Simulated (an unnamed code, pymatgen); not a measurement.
**Powder pattern of SrTiP2**

Space group I-42d (no. 122), a = 6.9744 Å, c = 8.4478 Å.

| site | atom | x | y | z |
| --- | --- | --- | --- | --- |
| 4a | Sr | 0 | 1/2 | 1/4 |
| 4b | Ti | 1/2 | 0 | 1/4 |
| 8d | P | 1/4 | 0.8252 | 3/8 |

The structure is made up (other elements in a known structure type) and was relaxed with DFT (r2SCAN) in that symmetry; it need not be stable.

Q: Which lines appear with Cu Kα1 X-rays, λ = 1.54056 Å between 0° and 40°, and how strong are they (lines of intensity 0.1 or more; no thermal factor)?

| 2θ (°) | d (Å) | I | hkl |
| --- | --- | --- | --- |
| 16.468 | 5.3783 | 2.2 | 101 |
| 25.523 | 3.4872 | 20.9 | 200 |
| 27.786 | 3.2081 | 100.0 | 112 |
| 30.527 | 2.9260 | 17.7 | 211 |
| 33.290 | 2.6891 | 0.5 | 202 |
| 34.315 | 2.6111 | 4.8 | 103 |
| 36.406 | 2.4658 | 32.6 | 220 |

The strongest lines are 112 at 27.79°, 220 at 36.41° and 200 at 25.52°. Calculated with pymatgen: kinematic powder X-ray diffraction, neutral independent atoms without anomalous dispersion, Lorentz-polarisation factor of an unpolarised beam without monochromator.

Intensity goes as |F|² × multiplicity × Lorentz-polarisation factor, with F = Σ f exp(−B s²) × Σ exp 2πi(hx + ky + lz) over the elements, s = sin θ/λ (f in electrons):

| hkl | s (Å⁻¹) | Sr: f·T × phase sum | Ti: f·T × phase sum | P: f·T × phase sum | abs F | m | LP | I |
| --- | --- | --- | --- | --- | --- | --- | --- | --- |
| 112 | 0.156 | 31.94 × (4.00) | 17.46 × (4.00) | 11.46 × (0.00-7.12i) | 213.8 | 8 | 31.9 | 100.0 |
| 211 | 0.171 | 31.27 × (2.00-2.00i) | 16.97 × (-2.00+2.00i) | 11.05 × (3.58+1.01i) | 70.4 | 16 | 26.1 | 17.7 |
| 220 | 0.203 | 29.83 × (4.00) | 15.95 × (4.00) | 10.27 × (4.69) | 231.3 | 4 | 17.8 | 32.6 |

For 112, |F| is 74 % of what all atoms in phase would give; for 211 it is 25 %.

Measured cost of the runs behind these results (SrTiP2), all on 4 threads of Arm Neoverse V1, shared host:

| program | run | level | atoms | k-mesh | cutoff | wall time |
| --- | --- | --- | --- | --- | --- | --- |
| pymatgen | X-ray powder pattern | – | – | – | – | 1.3 s |
| unnamed code | cell relaxation | r2SCAN | 8 | 6×6×6 | 500 eV | 3 min |

[A formula made up here can match a known compound.]
